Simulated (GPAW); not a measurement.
Records of electronic-structure calculations.

Graphene, current along armchair, 3 cells wide; one C replaced by P: transmission at several levels. The cell holds 96 atoms: 95 C and 1 P. Its edges and angles: a = 7.380 Å, b = 12.000 Å, c = 34.087 Å, α = 90.0°, β = 90.0°, γ = 90.0°. Regions: left lead, 36 atoms (36 C); channel, 24 atoms (23 C and 1 P); right lead, 36 atoms (36 C). Vacuum lies along b. The structure is stacked along c, and the current runs across the ab planes. The calculation used GPAW LCAO, PAW setups; Landauer transmission from Green's functions with principal layers (ASE), zero bias (and 1 further level or step) in GPAW 26.7.0, with szp(dzp) basis, PBE, grid spacing 0.2 Å, smearing width 0.1 eV, energies (-1, 1, 0.05) eV, broadening 0.001 eV, 6×1×2 SCF mesh, 8 k-points along the leads, period 8.52169 Å, temperature 500 K, bias (0.1, 0.2, 0.5, 1) V, repeats 2 in one of its runs. The conductance is 0.116 G₀ and the transmission at the Fermi level, mean of the spins is 0.113. It took 4 runs, 59 min in all on 1 thread of Arm Neoverse V2, shared host (the runs of this entry). In the szp basis the junction conducts 0.116 G₀ at 500 K, with T = 0.113 a spin at the Fermi level; the sz basis reaches that conductance within 10 %. Measured against the first run (szp), the nearest curve is that of szp-LDA (r.m.s. 0.0045) and the farthest that of sz (0.050). The geometry was built from estimated bond lengths and not relaxed, so the numbers describe this model structure. The run had no spin polarisation, so a magnetic state, which chains and small molecules with open shells often have, wasn't tested. The currents use the zero-bias T(E) throughout, which holds only while the bias is small against the distance to the nearest feature.

[Hosts, paths, dates, database ids (printed as entryN), source tags and the programs' standing remarks are cut or masked in the printed files.]
